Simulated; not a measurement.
# The alpha-In2S3 ferroelectric layer monolayer between two gates

How does the alpha-In2S3 ferroelectric layer monolayer take up charge from its gate?

Program: an electronic-structure code. Level of theory: plane-wave DFT, PBE-D3(BJ), built-in PAW, in the first sound run; inputs show where later runs differ. Results are calculated unless marked as measured.

**1. Starting point**

The cell holds 5 atoms: 3 S and 2 In. Cell: a = 3.940 Å, b = 3.940 Å, c = 44.225 Å, α = 90.0°, β = 90.0°, γ = 120.0°. Vacuum lies along c.

**2. Relaxing the slab**

The starting cell is a guess, so the in-plane lattice and the atoms are relaxed first, with the slab cut off from its images along the normal.

The input, input.yaml:

```yaml
crystal:
  lattice:
    - [3.94, 0.0, 0.0]
    - [-1.97, 3.4121400909, 0.0]
    - [0.0, 0.0, 44.2250659216]
  atoms:
    - { symbol: S, position: [0.0, 0.0, 0.4250982923] }
    - { symbol: In, position: [0.3333333333, 0.6666666667, 0.4530998919] }
    - { symbol: S, position: [0.3333333333, 0.6666666667, 0.5089505718] }
    - { symbol: In, position: [0.6666666667, 0.3333333333, 0.5466371936] }
    - { symbol: S, position: [0.0, 0.0, 0.5749017077] }
  periodic: [true, true, false]
kpoints:
  mp_grid: { grid: [12, 12, 1] }
hamiltonian:
  xc: pbe
  dispersion: d3bj
scf:
  occupations: { method: fermi_dirac, width: 0.05 }
  convergence: { dr2_threshold: 1.0e-09 }
relax:
  f_tol: 0.004
  max_steps: 90
  cell: {}
output:
  write_potential: true
  write_density: true
  volumetric_format: npy
```

Launch:

```console
$ dft run input.yaml --threads 4 --pin off --max-ram 16384MiB --backend cpu --events-out ev --progress --plain --runs-dir out
```

Numbers of over 12 decimals in the logs are rounded to 6 here.

What it wrote:

```text
Warning: relax.cell: scf.convergence.dr2_threshold = 1e-9 eV is looser than the 1.8090195166e-10 eV advised for a relaxation that steers and ends on the stress (1e-10 eV for each atom of the cell: 5, times the square of relax.cell.stress_2d_tol = 0.05 N/m over 16.6 Å (the atoms' height at the walk's start and 5 Å past either face), 3.008e-2 GPa, over a crystal's default 0.05). What an SCF threshold leaves in a stress goes as its square root, and in the free energy as the threshold itself, and one threshold admits the most on a small cell: [figures from the program's tests cut] Set scf.convergence.dr2_threshold to 1.8090195166e-10 eV or tighter. [rest of the remark cut]
Engine: dft, aarch64-unknown-linux-gnu
Pseudopotentials: kind: paw
Pseudopotential: S, paw, valence charge 6, recommended cutoff 420 eV (normal), S.paw
Pseudopotential: In, paw, valence charge 13, recommended cutoff 420 eV (normal), In.paw
Functional definition: PBE
  parameter kappa = 0.804
  parameter beta = 0.066725
  exchange = pbe_x(kappa = kappa, mu = beta*pi^2/3)
  correlation = pbe_c(beta = beta)
Crystal: 5 atoms, lattice volume = 594.554 Å³
Basis set: ecut = 420 eV, 11739 PW (Γ), exchange–correlation on 54×54×600 points (8 copies of the dense FFT grid, shifted against one another)
Bands: 27, of which v1, the nominal top of the filled ones, is band 22 counted from 1 (21 counted from 0)
Symmetry: 6 space group operations
Space group: P3m1 (ITA 156), of the structure as read, at distance tolerance 8.4e-5 Å
k-points: 19 of 144 (time reversal used)
Non-local potential: S, projectors of the file, l = 0: 2, l = 1: 2, l = 2: 2
Non-local potential: In, projectors of the file, l = 0: 2, l = 1: 2, l = 2: 2, l = 3: 2
PAW form: soft (Blöchl's): semilocal exchange-correlation on the pseudo side does not see the compensation charge
PAW one-centre angular grid: S, 110 points (default); XC on 64 Gauss nodes
PAW one-centre angular grid: In, 590 points (default); XC on 64 Gauss nodes
Initial density: superposition of atomic densities (neutral atoms: chi_scale 0, normalization atom), corrected by the library's trained network
Initial wavefunctions: pseudopotential atomic-orbital guess
Functional: x = pbe(κ = 0.804, μ = 0.219515), c = pbe(β = 0.066725)
SCF iter   1: F=—  HF=-13905.623365 eV  |F-HF|=—  |Δ(HF+E_count)|=         —  Δρ=6.07e-4  dr2=1.03e-2  ethr=1.77e-3  ⟨swp⟩=13.3  Hψ=3752  notcnv=0
preconditioner: auto → Resta (q_TF=auto, 1.768 Å⁻¹)  ε∞=1.6  [insulator: Δε(μ)=1.153 eV  Ē_g=12.793 eV  σ=0.050 eV  W_gap=1.00  n_scr=24 (ndim 8)  ℏωp=10.1 eV  f_vac=0.766  D(μ)=0.00/eV (n_scr^D=0)  ε∞_Penn≈1.6  vacuum switching on, ρ_ref=1.2e-2 e/Å³]
SCF iter   2: F=—  HF=-13905.626890 eV  |F-HF|=—  |Δ(HF+E_count)|=   3.52e-3  Δρ=7.08e-4  dr2=3.92e-2  ethr=2.35e-5  ⟨swp⟩=3.5  Hψ=1459  notcnv=0  defer=13
SCF iter   3: F=—  HF=-13905.623442 eV  |F-HF|=—  |Δ(HF+E_count)|=   3.45e-3  Δρ=2.35e-4  dr2=1.84e-3  ethr=2.35e-5  ⟨swp⟩=2.7  Hψ=684  notcnv=0  defer=13
SCF iter   4: F=—  HF=-13905.623630 eV  |F-HF|=—  |Δ(HF+E_count)|=   1.88e-4  Δρ=9.01e-5  dr2=1.29e-4  ethr=4.17e-6  ⟨swp⟩=2.2  Hψ=782  notcnv=0  defer=13
SCF iter   5: F=—  HF=-13905.623734 eV  |F-HF|=—  |Δ(HF+E_count)|=   1.04e-4  Δρ=4.95e-5  dr2=2.84e-5  ethr=2.94e-7  ⟨swp⟩=3.4  Hψ=1012  notcnv=0  defer=13
SCF iter   6: F=—  HF=-13905.623619 eV  |F-HF|=—  |Δ(HF+E_count)|=   1.15e-4  Δρ=2.08e-5  dr2=2.77e-6  ethr=6.45e-8  ⟨swp⟩=2.8  Hψ=875  notcnv=0  defer=13
SCF iter   7: F=—  HF=-13905.623601 eV  |F-HF|=—  |Δ(HF+E_count)|=   1.86e-5  Δρ=6.57e-6  dr2=2.81e-7  ethr=6.31e-9  ⟨swp⟩=3.1  Hψ=1057  notcnv=0  defer=13
SCF iter   8: F=—  HF=-13905.623601 eV  |F-HF|=—  |Δ(HF+E_count)|=   3.37e-7  Δρ=2.07e-6  dr2=4.06e-8  ethr=6.38e-10  ⟨swp⟩=3.0  Hψ=1035  notcnv=0  defer=13
SCF iter   9: F=—  HF=-13905.623601 eV  |F-HF|=—  |Δ(HF+E_count)|=   2.81e-8  Δρ=6.90e-7  dr2=2.84e-9  ethr=9.23e-11  ⟨swp⟩=2.9  Hψ=961  notcnv=0  defer=13
SCF iter  10: F=-13905.623601 eV  HF=-13905.623601 eV  |F-HF|=2.28e-9  |Δ(HF+E_count)|=   2.03e-8  Δρ=2.22e-7  dr2=4.46e-10  ethr=2.27e-12  ⟨swp⟩=11.4  Hψ=4336  notcnv=0
SCF 1 converged in 10 iterations: F = -13905.623601 eV  dr2 = 4.46e-10
  greatest PAW one-centre occupation: 0.985 electrons in one spin orbital (limit 2), on the In atom at site 3 (counted from 0), in its partial waves of l = 2
relax step   1: F+E_penalty+E_count = -13905.62360096 eV  Δ(F+E_penalty+E_count) = +0.000e0 eV  max|allowed force component| = 7.130e-1 eV/Å  Δτ_max = 0.0000 Å  P = -3.097 N/m  Ω = 594.554 Å³  fix = [c, alpha, beta]  reactions: c -0.000 N/m  (10 SCF iters, accepted)
Crystal: 5 atoms, lattice volume = 584.969 Å³
Basis set: ecut = 420 eV, 11595 PW (Γ), exchange–correlation on 54×54×600 points (8 copies of the dense FFT grid, shifted against one another)
Initial density: handed on by an earlier stage of this run
Initial wavefunctions: those handed on with the density
iter 1 solved again at ethr=2.77e-4 eV; its pass at ethr=3.10e-3 eV (dr2=1.22e-1 eV) is discarded
SCF iter   1: F=—  HF=-13905.743604 eV  |F-HF|=—  |Δ(HF+E_count)|=         —  Δρ=3.99e-3  dr2=1.23e-1  ethr=2.77e-4  ⟨swp⟩=2.3  Hψ=4464  notcnv=0
preconditioner: auto → Resta (q_TF=auto, 1.773 Å⁻¹)  ε∞=1.6  [insulator: Δε(μ)=1.264 eV  Ē_g=13.121 eV  σ=0.050 eV  W_gap=1.00  n_scr=24 (ndim 8)  ℏωp=10.2 eV  f_vac=0.775  D(μ)=0.00/eV (n_scr^D=0)  ε∞_Penn≈1.6  vacuum switching on, ρ_ref=1.2e-2 e/Å³]
SCF iter   2: F=—  HF=-13905.744379 eV  |F-HF|=—  |Δ(HF+E_count)|=   7.75e-4  Δρ=2.30e-3  dr2=2.36e-1  ethr=2.77e-4  ⟨swp⟩=6.0  Hψ=1475  notcnv=0  defer=8
SCF iter   3: F=—  HF=-13905.726432 eV  |F-HF|=—  |Δ(HF+E_count)|=   1.79e-2  Δρ=1.72e-3  dr2=5.56e-2  ethr=2.77e-4  ⟨swp⟩=5.2  Hψ=1113  notcnv=0  defer=12
SCF iter   4: F=—  HF=-13905.720863 eV  |F-HF|=—  |Δ(HF+E_count)|=   5.57e-3  Δρ=8.23e-4  dr2=8.75e-3  ethr=1.26e-4  ⟨swp⟩=2.9  Hψ=779  notcnv=0  defer=12
SCF iter   5: F=—  HF=-13905.720119 eV  |F-HF|=—  |Δ(HF+E_count)|=   7.43e-4  Δρ=1.89e-4  dr2=2.69e-4  ethr=1.99e-5  ⟨swp⟩=2.5  Hψ=739  notcnv=0  defer=12
SCF iter   6: F=—  HF=-13905.720199 eV  |F-HF|=—  |Δ(HF+E_count)|=   7.95e-5  Δρ=8.12e-5  dr2=3.24e-5  ethr=6.12e-7  ⟨swp⟩=3.1  Hψ=1054  notcnv=0  defer=12
SCF iter   7: F=—  HF=-13905.720126 eV  |F-HF|=—  |Δ(HF+E_count)|=   7.28e-5  Δρ=2.72e-5  dr2=5.60e-6  ethr=7.36e-8  ⟨swp⟩=3.2  Hψ=1073  notcnv=0  defer=12
SCF iter   8: F=—  HF=-13905.720130 eV  |F-HF|=—  |Δ(HF+E_count)|=   3.39e-6  Δρ=7.70e-6  dr2=1.01e-6  ethr=1.27e-8  ⟨swp⟩=3.3  Hψ=1056  notcnv=0  defer=12
[...]
SCF iter   2: F=—  HF=-13905.743685 eV  |F-HF|=—  |Δ(HF+E_count)|=   1.70e-3  Δρ=9.98e-4  dr2=5.21e-2  ethr=5.28e-5  ⟨swp⟩=4.5  Hψ=1006  notcnv=0  defer=1
SCF iter   3: F=—  HF=-13905.738467 eV  |F-HF|=—  |Δ(HF+E_count)|=   5.22e-3  Δρ=6.79e-4  dr2=4.36e-3  ethr=5.28e-5  ⟨swp⟩=3.3  Hψ=853  notcnv=0  defer=15
SCF iter   4: F=—  HF=-13905.738064 eV  |F-HF|=—  |Δ(HF+E_count)|=   4.03e-4  Δρ=2.09e-4  dr2=3.06e-4  ethr=9.91e-6  ⟨swp⟩=2.5  Hψ=842  notcnv=0  defer=15
SCF iter   5: F=—  HF=-13905.738047 eV  |F-HF|=—  |Δ(HF+E_count)|=   1.63e-5  Δρ=5.13e-5  dr2=1.14e-5  ethr=6.94e-7  ⟨swp⟩=2.7  Hψ=828  notcnv=0  defer=15
SCF iter   6: F=—  HF=-13905.737927 eV  |F-HF|=—  |Δ(HF+E_count)|=   1.20e-4  Δρ=1.81e-5  dr2=2.04e-6  ethr=2.58e-8  ⟨swp⟩=3.3  Hψ=1089  notcnv=0  defer=15
SCF iter   7: F=—  HF=-13905.737906 eV  |F-HF|=—  |Δ(HF+E_count)|=   2.13e-5  Δρ=8.98e-6  dr2=8.82e-7  ethr=4.63e-9  ⟨swp⟩=3.2  Hψ=1062  notcnv=0  defer=15
SCF iter   8: F=—  HF=-13905.737906 eV  |F-HF|=—  |Δ(HF+E_count)|=   6.05e-8  Δρ=3.58e-6  dr2=1.30e-7  ethr=2.00e-9  ⟨swp⟩=3.1  Hψ=919  notcnv=0  defer=15
SCF iter   9: F=—  HF=-13905.737906 eV  |F-HF|=—  |Δ(HF+E_count)|=  9.20e-10  Δρ=1.11e-6  dr2=6.43e-9  ethr=2.95e-10  ⟨swp⟩=3.4  Hψ=1040  notcnv=0  defer=15
SCF iter  10: F=-13905.737906 eV  HF=-13905.737906 eV  |F-HF|=5.86e-10  |Δ(HF+E_count)|=   4.37e-9  Δρ=3.23e-7  dr2=4.62e-10  ethr=2.27e-12  ⟨swp⟩=11.5  Hψ=4471  notcnv=0
SCF 3 converged in 10 iterations: F = -13905.737906 eV  dr2 = 4.62e-10
relax step   3: F+E_penalty+E_count = -13905.73790617 eV  Δ(F+E_penalty+E_count) = -1.780e-2 eV  max|allowed force component| = 1.277e-1 eV/Å  Δτ_max = 0.0665 Å  P = -0.284 N/m  Ω = 580.701 Å³  energy of the carried Pulay correction = +5.485e-4 eV  fix = [c, alpha, beta]  reactions: c -0.000 N/m  (10 SCF iters, accepted)
[...]
relax step   4: F+E_penalty+E_count = -13905.73933018 eV  Δ(F+E_penalty+E_count) = -1.424e-3 eV  max|allowed force component| = 4.643e-2 eV/Å  Δτ_max = 0.0081 Å  P = -0.129 N/m  Ω = 578.371 Å³  energy of the carried Pulay correction = +6.421e-4 eV  fix = [c, alpha, beta]  reactions: c -0.000 N/m  (8 SCF iters, accepted)
[...]
relax step   5: F+E_penalty+E_count = -13905.73962544 eV  Δ(F+E_penalty+E_count) = -2.953e-4 eV  max|allowed force component| = 3.381e-3 eV/Å  Δτ_max = 0.0031 Å  P = -0.011 N/m  Ω = 577.047 Å³  energy of the carried Pulay correction = +6.954e-4 eV  fix = [c, alpha, beta]  reactions: c -0.000 N/m  (8 SCF iters, accepted)
Initial wavefunctions: pseudopotential atomic-orbital guess (no wavefunctions were taken with the density)
iter 1 solved again at ethr=2.06e-7 eV; its pass at ethr=3.10e-3 eV (dr2=9.07e-5 eV) is discarded
SCF iter   1: F=—  HF=-13905.739025 eV  |F-HF|=—  |Δ(HF+E_count)|=         —  Δρ=2.03e-5  dr2=4.10e-7  ethr=2.06e-7  ⟨swp⟩=5.5  Hψ=6371  notcnv=0
preconditioner: auto → Resta (q_TF=auto, 1.777 Å⁻¹)  ε∞=1.6  [insulator: Δε(μ)=1.228 eV  Ē_g=13.052 eV  σ=0.050 eV  W_gap=1.00  n_scr=24 (ndim 8)  ℏωp=10.3 eV  f_vac=0.770  D(μ)=0.00/eV (n_scr^D=0)  ε∞_Penn≈1.6  vacuum switching on, ρ_ref=1.2e-2 e/Å³]
SCF iter   2: F=—  HF=-13905.738887 eV  |F-HF|=—  |Δ(HF+E_count)|=   1.38e-4  Δρ=9.39e-6  dr2=8.43e-8  ethr=9.32e-10  ⟨swp⟩=3.4  Hψ=1402  notcnv=0
SCF iter   3: F=—  HF=-13905.738887 eV  |F-HF|=—  |Δ(HF+E_count)|=   1.22e-7  Δρ=1.81e-6  dr2=4.62e-9  ethr=1.92e-10  ⟨swp⟩=2.7  Hψ=1059  notcnv=0
SCF iter   4: F=—  HF=-13905.738887 eV  |F-HF|=—  |Δ(HF+E_count)|=   5.30e-9  Δρ=3.30e-7  dr2=1.06e-9  ethr=2.27e-12  ⟨swp⟩=18.6  Hψ=5169  notcnv=0
SCF iter   5: F=-13905.738887 eV  HF=-13905.738887 eV  |F-HF|=6.04e-10  |Δ(HF+E_count)|=  7.82e-11  Δρ=1.21e-7  dr2=6.53e-10  ethr=2.27e-12  ⟨swp⟩=9.2  Hψ=3354  notcnv=0
SCF 6 converged in 5 iterations: F = -13905.738887 eV  dr2 = 6.53e-10
relax step   6: F+E_penalty+E_count = -13905.73888726 eV  Δ(F+E_penalty+E_count) = +7.382e-4 eV  max|allowed force component| = 3.370e-3 eV/Å  Δτ_max = 0.0000 Å  P = -0.009 N/m  Ω = 577.047 Å³  fix = [c, alpha, beta]  reactions: c -0.000 N/m  stress off target by 9.29e-3 N/m on what of the cell is left free  SCF on the basis re-selected at this cell (its energy is not comparable with the rows above)  (5 SCF iters)
basis re-selected at this cell: Δ(F+E_penalty+E_count) = +7.382e-4 eV, ΔP = +0.002 N/m vs the last step (what re-selecting the basis moved, of the pressure what is left beyond the Pulay correction that the steps carried, after the strain that the cell walked since its last selection, with what the two solves' SCF thresholds leave and, on support functions, any second-order correction that the steps lacked; it is no m [...]
WARN: The output density's exchange-correlation potential varies sharply where the density is thin. Do not read a vacuum level from v_tot or v_xc, or from such a field of the output density. On a cell that repeats whose density bears no net charge and no dipole along the vacuum's axis use v_es (v_loc + v_h of the components); under efield.dipole_correction with no amplitude use v_es + v_field, which holds any externa [...]
SCF converged after 5 iterations
Free energy (F): -13905.738887 eV
Harris-Foulkes:  -13905.738887 eV  (|F-HF|=6.04e-10)
Internal energy: -13905.738887 eV  (E = F + TS)
E sigma→0 (E₀):  -13905.738887 eV
Entropy (-TS):   -0.000000 eV (-0.000 meV/atom)
Fermi energy:    -5.614852 eV
--- Per-component energies (eV) ---
  E_band       = -669.182548
  E_kinetic    = 805.654214
  E_local      = -115316.929757  (includes V_loc(G=0)·N_el)
  E_nonlocal   = 823.256347
  E_hartree    = 57052.906758
  E_xc         = -719.467394
  E_vxc        = -457.896535  (∫ρ·V_xc dr)
  E_paw        = -10115.746801  (= ΣΔE_a)
  E_vpaw       = -629.082429  (= ΣTr[D̂ρ^β])
  E_aug_tail   = 0.000057  (compensation charges beyond the density's cutoff)
  E_ewald      = 53565.764772
  E_disp       = -1.177085  (pairwise vdW)
  E_smearing   = -0.000000  (= −TS)
  E_closure    = -0.000000  (closes the sum)
  Σ components = -13905.738887   (vs F -13905.738887, Δ=0.00e0)
--- Forces (eV/Å), atoms counted from 1 ---
  atom   1  S      0.00000000     0.00000000    -0.00026555
  atom   2  In     0.00000000    -0.00000000    -0.00114911
  atom   3  S      0.00000000     0.00000000     0.00337144
  atom   4  In     0.00000000     0.00000000    -0.00225386
  atom   5  S      0.00000000    -0.00000000     0.00030220
  max |Σ_I F_I| component: 5.12e-6 eV/Å
--- 2D stress c σ (N/m, compression-positive) ---
       -0.009286      -0.000000      -0.000000
       -0.000000      -0.009286      -0.000000
       -0.000000      -0.000000      -0.000000
  P = ½ c Tr σ = -0.0093 N/m
--- Band table (eV; the first three rows and the last of 19) ---
  k-point 0: bands = [... 18 lower, -6.7270, -6.7270, -6.3420, -6.3420, -5.0721, -3.5209, -2.0313, -1.1488, ... 1 higher]
  k-point 1: bands = [... 18 lower, -6.9266, -6.8650, -6.5661, -6.3115, -4.7672, -3.2402, -1.7536, -1.3521, ... 1 higher]
  k-point 2: bands = [... 18 lower, -7.2612, -7.1564, -6.8140, -6.3006, -4.2441, -2.8989, -1.9751, -1.1379, ... 1 higher]
  k-point 18: bands = [... 18 lower, -8.4584, -8.3789, -7.6954, -6.5143, -3.4256, -3.2289, -1.8431, -0.9831, ... 1 higher]
  the weakly bound empty levels are not read free of the cell's end (no_gap_told)
--- Relaxed structure (5 steps of the walk, 5 accepted, 1 SCFs on fresh bases) ---
  F+E_penalty+E_count = -13905.73888726 eV   max|allowed force component| = 3.370e-3 eV/Å   (the final SCF, on the basis selected at the relaxed cell)
  cell:  # Å, volume = 577.0474 Å³
    - [3.881559, 0.0, 0]
    - [-1.940779, 3.361529, 0]
    - [0, 0, 44.2250659216]
  atoms:
    - { symbol: S, position: [-1.1079364294783268e-17, -3.330669073907781e-17, 0.428086] }
    - { symbol: In, position: [0.333333, 0.666667, 0.454351] }
    - { symbol: S, position: [0.333333, 0.666667, 0.508501] }
    - { symbol: In, position: [0.666667, 0.333333, 0.545097] }
    - { symbol: S, position: [-1.7606082957852448e-17, -3.330669073907781e-17, 0.572652] }
```

It took 57 s on 4 threads of Arm Neoverse V1, shared host; peak memory 0.91 GiB.

Relaxation path:

| step | energy less that of the first step (eV) | largest force component (eV/Å) | volume (Å³) |
| --- | --- | --- | --- |
| 1 | 0.0000 | 0.7130 | 594.55 |
| 2 | -0.0965 | 0.3586 | 584.97 |
| 3 | -0.1143 | 0.1277 | 580.70 |
| 4 | -0.1157 | 0.0464 | 578.37 |
| 5 | -0.1160 | 0.0034 | 577.05 |
| 6* | -0.1153 | 0.0034 | 577.05 |

Relaxation steps marked * repeat the geometry before them on a plane-wave basis chosen anew for their cell, so energy and pressure can jump there.

The run keeps the 6 symmetry operations that it works with, so distortions that break them were not tested.

| cell as run | before | after | change |
| --- | --- | --- | --- |
| a (Å) | 3.940 | 3.882 | -1.5 % |
| b (Å) | 3.940 | 3.882 | -1.5 % |

The atoms that moved most (Å, along periodic axes as changes of fractional coordinates times the final cell, across vacuum about the mean position):

| atom | dx | dy | dz | length |
| --- | --- | --- | --- | --- |
| S1 | 0.000 | 0.000 | 0.132 | 0.132 |
| S5 | 0.000 | 0.000 | -0.099 | 0.099 |
| In4 | 0.000 | 0.000 | -0.068 | 0.068 |
| In2 | 0.000 | 0.000 | 0.055 | 0.055 |
| S3 | 0.000 | 0.000 | -0.020 | 0.020 |

Final coordinates:

```xyz
5
Lattice="3.8816 0.0000 0.0000 -1.9408 3.3615 0.0000 0.0000 0.0000 44.2251" Properties=species:S:1:pos:R:3
S     0.0000    0.0000   18.9321
In    0.0000    2.2410   20.0937
S     0.0000    2.2410   22.4885
In    1.9408    1.1205   24.1070
S     0.0000    0.0000   25.3256
```

The lattice constant a goes from 3.940 to 3.882 Å.

(Part 1 of 4 ends here.)

[Logs are printed without paths, hosts, clocks, repeated set-up lines and the standing remarks that a program may print on its own settings, such as how far it seeks lower states.]

[Hosts, paths, dates, database ids (printed as entryN), source tags and the programs' standing remarks are cut or masked in the printed files.]

[Maps of the electrostatic potential energy from the program leave out the sawtooth potential of an applied field or a dipole correction, so their vacuum need not be flat; planar profiles and work functions include it.]
